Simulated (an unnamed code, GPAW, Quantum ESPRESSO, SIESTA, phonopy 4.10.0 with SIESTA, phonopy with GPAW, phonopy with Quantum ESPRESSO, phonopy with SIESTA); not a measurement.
# WSeS (P3m1): modes at Γ in several programs, part 2 of 2

Wanted: relaxed cell and Γ modes of WSeS (P3m1), from more than one program.

Quantum ESPRESSO 7.5; DFT LDA, scalar-relativistic, plane waves, JTH PAW pseudopotentials (first level; the others are named where they enter).

So far, highest optical zone-centre mode (no LO-TO term) (cm⁻¹): step 5 (force constants by phonopy, Quantum ESPRESSO LDA (own cell)) 424; step 8 (from forces to phonons, GPAW LDA) 423.

## (10) The level's own cell, SIESTA LDA DZP

A level has its own equilibrium cell, which is sought here; levels that aren't relaxed below take the first one's cell. Strictly confined atomic orbitals (DZP) keep the basis small; forces then carry an error of the basis and a ripple from the real-space grid.

This step: DFT LDA, numerical atomic orbitals (DZP), PseudoDojo norm-conserving pseudopotentials converted to PSML (SIESTA 5.4.2).

relax.py reads:

```python
import os
import numpy as np
from ase.io import read, write
from ase.units import Rydberg
from ase.calculators.siesta import Siesta
from ase.calculators.siesta.parameters import Species
from ase.constraints import FixSymmetry
from ase.optimize import BFGS
from ase.filters import FrechetCellFilter

def calculator(label):
    return Siesta(label='siesta', directory=label, command='mpirun -n 4 siesta < PREFIX.fdf > PREFIX.out', xc='PW92', basis_set='DZP',
                  energy_shift=0.005 * Rydberg, mesh_cutoff=800 * Rydberg, spin='non-polarized', pseudo_path=os.path.abspath('pseudo'), symlink_pseudos=True,
                  species=[Species(symbol=e, basis_set='DZP', pseudopotential=e + '.psml') for e in ['W', 'S', 'Se']],
                  fdf_arguments={'kgrid.MonkhorstPack': ['9 0 0 0.0', '0 9 0 0.0', '0 0 1 0.0'], 'SCF.DM.Tolerance': 1e-6, 'MaxSCFIterations': 200, 'SCF.MustConverge': True,
                                 'ElectronicTemperature': '0.01 eV', 'SCF.Mixer.Weight': 0.2, 'SCF.Mixer.History': 8, 'Diag.ParallelOverK': True,
                                 'Grid.CellSampling': ['0.5 0.5 0.0', '0.5 0.0 0.5', '0.0 0.5 0.5']})

atoms = read('POSCAR')
atoms.set_constraint(FixSymmetry(atoms, symprec=1e-3))
atoms.calc = calculator('relax')
opt = BFGS(FrechetCellFilter(atoms, mask=[1, 1, 0, 0, 0, 1]), trajectory='relax.traj')
if not opt.run(fmax=0.002, steps=80):
    raise RuntimeError('relaxation not converged')
print('cell', atoms.cell.cellpar().round(4), 'volume per atom', round(atoms.get_volume() / len(atoms), 4))
```

POSCAR reads:

```
W  S  Se
 1.0000000000000000
     3.1864422041045137    0.0000000000000000    0.0000000000000000
    -1.5932211020522571    2.7595398964453888    0.0000000000000000
     0.0000000000000000    0.0000000000000000   20.0000000000000000
 W   S   Se 
   1   1   1
Direct
  0.3333333333333334  0.6666666666666666  0.5012277000000002
  0.6666666666666666  0.3333333333333334  0.5775307000000000
  0.6666666666666666  0.3333333333333334  0.4162416000000000
```

Command:

```sh
> python relax.py
```

The program printed:

```text
[clock times left out]
Step          Energy          fmax
BFGS:    0    -5664.375123        1.235840
BFGS:    1    -5664.404967        0.604683
BFGS:    2    -5664.415923        0.215799
[...]
BFGS:    8    -5664.417493        0.007402
BFGS:    9    -5664.417494        0.000932
cell [  3.1963   3.1963  20.      90.      90.     120.    ] volume per atom 58.9841
```

Relaxation path:

| step | energy less that of the first step (eV) | largest force (eV/Å) | volume (Å³) |
| --- | --- | --- | --- |
| 1 | 0.0000 | 1.2358 | 175.86 |
| 2 | -0.0298 | 0.6047 | 176.58 |
| 3 | -0.0408 | 0.2158 | 177.36 |
| 4 | -0.0418 | 0.0991 | 177.54 |
| 5 | -0.0421 | 0.0231 | 177.51 |
| 6 | -0.0422 | 0.0160 | 177.41 |
| 7 | -0.0423 | 0.0367 | 177.19 |
| 8 | -0.0424 | 0.0258 | 177.01 |
| 9 | -0.0424 | 0.0074 | 176.95 |
| 10 | -0.0424 | 0.0009 | 176.95 |

| cell as run | before | after | change |
| --- | --- | --- | --- |
| a (Å) | 3.186 | 3.196 | +0.3 % |
| b (Å) | 3.186 | 3.196 | +0.3 % |

The atoms that moved most (Å, along periodic axes as changes of fractional coordinates times the final cell, across vacuum about the mean position):

| atom | dx | dy | dz | length |
| --- | --- | --- | --- | --- |
| Se3 | 0.000 | 0.000 | -0.043 | 0.043 |
| S2 | 0.000 | 0.000 | 0.023 | 0.023 |
| W1 | 0.000 | 0.000 | 0.020 | 0.020 |

Final coordinates:

```xyz
3
Lattice="3.1963 0.0000 0.0000 -1.5982 2.7681 0.0000 0.0000 0.0000 20.0000" Properties=species:S:1:pos:R:3
W     0.0000    1.8454   10.0446
S     1.5982    0.9227   11.5741
Se    1.5982    0.9227    8.2815
```

Numbers from this step:

```
area per atom : 2.949 Å²
```

The free energy falls by 14.1 meV an atom, and the optimiser's largest gradient, the cell's included, ends at 9.3e-4 eV/Å.

## (11) Forces on displaced atoms, SIESTA LDA DZP (own cell)

forces.py reads:

```python
import os
import numpy as np
from ase.io import read, write
from ase.units import Rydberg
from ase.calculators.siesta import Siesta
from ase.calculators.siesta.parameters import Species
from glob import glob

def calculator(label):
    return Siesta(label='siesta', directory=label, command='mpirun -n 4 siesta < PREFIX.fdf > PREFIX.out', xc='PW92', basis_set='DZP',
                  energy_shift=0.005 * Rydberg, mesh_cutoff=800 * Rydberg, spin='non-polarized', pseudo_path=os.path.abspath('pseudo'), symlink_pseudos=True,
                  species=[Species(symbol=e, basis_set='DZP', pseudopotential=e + '.psml') for e in ['W', 'S', 'Se']],
                  fdf_arguments={'kgrid.MonkhorstPack': ['9 0 0 0.0', '0 9 0 0.0', '0 0 1 0.0'], 'SCF.DM.Tolerance': 1e-6, 'MaxSCFIterations': 200, 'SCF.MustConverge': True,
                                 'ElectronicTemperature': '0.01 eV', 'SCF.Mixer.Weight': 0.2, 'SCF.Mixer.History': 8, 'Diag.ParallelOverK': True,
                                 'Grid.CellSampling': ['0.5 0.5 0.0', '0.5 0.0 0.5', '0.0 0.5 0.5']})

forces = []
for name in sorted(glob('POSCAR-*')):
    atoms = read(name, format='vasp')
    atoms.calc = calculator(name.replace('POSCAR', 'disp'))
    forces.append(atoms.get_forces())
    print(name, 'energy', round(atoms.get_potential_energy(), 6), 'eV  largest force', round(float(abs(forces[-1]).max()), 5), 'eV/A', flush=True)
np.save('forces.npy', np.array(forces))
```

POSCAR reads:

```
W  S  Se
 1.0000000000000000
     3.1963032176683650    0.0000000000000000    0.0000000000000000
    -1.5981516088341825    2.7680797846987462    0.0000000000000000
     0.0000000000000000    0.0000000000000000   20.0000000000000000
 W   S   Se 
   1   1   1
Direct
  0.3333333333333332  0.6666666666666666  0.5022324000000000
  0.6666666666666665  0.3333333333333333  0.5787048000000000
  0.6666666666666665  0.3333333333333333  0.4140771000000000
```

displace.py reads:

```python
import phonopy
from phonopy.interface.calculator import read_crystal_structure, write_supercells_with_displacements

cell, info = read_crystal_structure('POSCAR', interface_mode='vasp')
ph = phonopy.Phonopy(cell, supercell_matrix=[1, 1, 1], primitive_matrix='P')
ph.generate_displacements(distance=0.03, is_diagonal=False)
write_supercells_with_displacements('vasp', ph.supercell, ph.supercells_with_displacements)
ph.save('phonopy_disp.yaml')
print(len(ph.supercells_with_displacements), 'displaced supercells of', len(ph.supercell), 'atoms')
```

Command:

```sh
> python displace.py
> python forces.py
```

The program printed:

```text
POSCAR-001 energy -5664.408395 eV  largest force 0.60585 eV/A
POSCAR-002 energy -5664.403325 eV  largest force 0.94203 eV/A
POSCAR-003 energy -5664.403169 eV  largest force 0.95519 eV/A
[...]
POSCAR-008 energy -5664.409805 eV  largest force 0.51875 eV/A
POSCAR-009 energy -5664.410193 eV  largest force 0.47982 eV/A
```

The largest force components lie between 0.27 and 0.96 eV/Å.

## (12) Force constants by phonopy, SIESTA LDA DZP (own cell)

phonons.py reads:

```python
import numpy as np
import phonopy

ph = phonopy.load('phonopy_disp.yaml', produce_fc=False, is_nac=False)
f = np.load('forces.npy')
ph.forces = f - f.mean(axis=1, keepdims=True)
ph.produce_force_constants()
ph.symmetrize_force_constants()
ph.run_qpoints([[0, 0, 0]])
print('THz', np.round(ph.qpoints.frequencies[0], 3))
ph.set_irreps([0, 0, 0], degeneracy_tolerance=0.05)
ph.show_irreps()
```

Command:

```sh
> python phonons.py
```

The program printed:

```text
THz [-0.     0.     0.     5.908  5.908  8.375 10.033 10.033 12.821]

-------------------------------
  Irreducible representations
-------------------------------
q-point: [0. 0. 0.]
Point group: 3m
Point group at q-point: 3m

Original rotation matrices:

     1         2         3         4         5         6
 --------  --------  --------  --------  --------  --------
  1  0  0   0 -1  0  -1  1  0   0 -1  0  -1  1  0   1  0  0
  0  1  0   1 -1  0  -1  0  0  -1  0  0   0  1  0   1 -1  0
  0  0  1   0  0  1   0  0  1   0  0  1   0  0  1   0  0  1

Transformation matrix:

 1.000  0.000  0.000
 0.000  1.000  0.000
 0.000  0.000  1.000

Rotation matrices after transformation matrix:

     E        C3        C3        sgv       sgv       sgv
 --------  --------  --------  --------  --------  --------
  1  0  0   0 -1  0  -1  1  0   0 -1  0  -1  1  0   1  0  0
  0  1  0   1 -1  0  -1  0  0  -1  0  0   0  1  0   1 -1  0
  0  0  1   0  0  1   0  0  1   0  0  1   0  0  1   0  0  1

Character table:

  1 (  -0.000): Not found. Try adjusting tolerance value in IRREPS.
    ( 3,   0.0) ( 0,   0.0) ( 0,   0.0) ( 1,   0.0) ( 1,   0.0) ( 1,   0.0)

  4 (   5.908): E
    ( 2,   0.0) ( 1, 180.0) ( 1, 180.0) ( 0,   0.0) ( 0,   0.0) ( 0,   0.0)

  6 (   8.375): A1
    ( 1,   0.0) ( 1,   0.0) ( 1,   0.0) ( 1,   0.0) ( 1,   0.0) ( 1,   0.0)

  7 (  10.033): E
    ( 2,   0.0) ( 1, 180.0) ( 1, 180.0) ( 0,   0.0) ( 0,   0.0) ( 0,   0.0)

  9 (  12.821): A1
    ( 1,   0.0) ( 1,   0.0) ( 1,   0.0) ( 1,   0.0) ( 1,   0.0) ( 1,   0.0)
```

Worked out from the results:

```yaml
highest_optical_zone_centre_mode_no_lo_to_term: 427.6 cm⁻¹
lowest_optical_zone_centre_mode: 197.1 cm⁻¹
```

No LO-TO term; unit eigenvectors of the mass-weighted matrix. Modes at Γ, with each element's share of the kinetic energy:

| mode | frequency (cm⁻¹) | W % | S % | Se % |
| --- | --- | --- | --- | --- |
| 1 | 0.0 | 62 | 11 | 27 |
| 2 | 0.0 | 62 | 11 | 27 |
| 3 | 0.0 | 62 | 11 | 27 |
| 4 | 197.1 | 17 | 12 | 71 |
| 5 | 197.1 | 17 | 12 | 71 |
| 6 | 279.4 | 21 | 6 | 73 |
| 7 | 334.6 | 21 | 77 | 2 |
| 8 | 334.6 | 21 | 77 | 2 |
| 9 | 427.6 | 17 | 83 | 0 |

The highest optical mode goes from 424 cm⁻¹ in the first level to 428 cm⁻¹, in a cell 0.6 % larger.

## (13) The two compared: Quantum ESPRESSO LDA JTH PAW 40 (own cell) and SIESTA LDA DZP (own cell)

Modes are paired by rank here, not by symmetry.

Numbers from this step:

| Quantity | Value |
| --- | --- |
| root-mean-square difference | 5.6 cm⁻¹ |
| largest difference | 8.49 cm⁻¹ |

Mode numbers are those of the first run; the acoustic modes at Γ are left out. Frequencies side by side, by row:

| q (reciprocal lattice) | mode | Quantum ESPRESSO LDA JTH PAW 40 (own cell) (cm⁻¹) | SIESTA LDA DZP (own cell) (cm⁻¹) |
| --- | --- | --- | --- |
| 0 0 0 | 4 | 205.6 | 197.1 |
| 0 0 0 | 5 | 205.6 | 197.1 |
| 0 0 0 | 6 | 284.5 | 279.4 |
| 0 0 0 | 7 | 336.4 | 334.6 |
| 0 0 0 | 8 | 336.4 | 334.6 |
| 0 0 0 | 9 | 424.3 | 427.6 |

The largest difference on the solved modes is 8.5 cm⁻¹, 2.0 % of the first level's highest frequency, between 206 and 197 cm⁻¹ as paired by rank.

## (14) The ladder

Results are set side by side.

Optical modes at the zone centre, no LO-TO term. Levels:

| level | volume (Å³/atom) | highest (cm⁻¹) | median (cm⁻¹) | lowest optical (cm⁻¹) | imaginary modes |
| --- | --- | --- | --- | --- | --- |
| Quantum ESPRESSO LDA JTH PAW 40 (own cell) | 58.62 | 424.3 | 310.5 | 205.6 | 0 |
| GPAW LDA 500 | 58.62 | 423.5 | 310 | 205 | 0 |
| SIESTA LDA DZP (own cell) | 58.98 | 427.6 | 307 | 197.1 | 0 |

The highest mode spans 423.5 to 427.6 cm⁻¹ over the rows.

## (15) What came out

```
space group after relaxation                                                : P3m1
highest and lowest optical mode, Quantum ESPRESSO LDA JTH PAW 40 (own cell) : 424 and 206 cm⁻¹
highest and lowest optical mode, GPAW LDA 500                               : 424 and 205 cm⁻¹
highest and lowest optical mode, SIESTA LDA DZP (own cell)                  : 428 and 197 cm⁻¹
highest optical zone-centre mode (no LO-TO term) (first level)              : 424.3 cm⁻¹
```

With Quantum ESPRESSO LDA the optical modes of WSeS at the zone centre run from 206 to 424 cm⁻¹, so it is stable at Γ. In the first level's cell, GPAW LDA 500 misses Quantum ESPRESSO LDA JTH PAW 40 by 0.19 % of its highest frequency (root mean square). Each in its own relaxed cell, SIESTA LDA DZP misses Quantum ESPRESSO LDA JTH PAW 40 by 1.3 % of its highest frequency (root mean square). GPAW LDA 500 and SIESTA LDA DZP (own cell) stand 1.3 % apart by the same measure. Where modes are paired by rank, a crossing of modes can hide larger changes than these shares show. No row of the table has an imaginary mode at the zone centre; other wavevectors were not solved. These are harmonic frequencies at zero temperature: anharmonic shifts and linewidths and thermal expansion are left out. Spin-orbit coupling is left out, which can matter for the heavy elements here. The sheet is repeated along c with vacuum between and no cut of the Coulomb interaction. The unnamed code's run uses PAW files made for PBE under another functional. The sheet was typed on a prototype.

[Host names and launcher messages were left out of these logs when they were recorded.]

[Logs are printed without paths, hosts, clocks, repeated set-up lines and the standing remarks that a program may print on its own settings, such as how far it seeks lower states.]

[Hosts, paths, dates, database ids (printed as entryN), source tags and the programs' standing remarks are cut or masked in the printed files.]
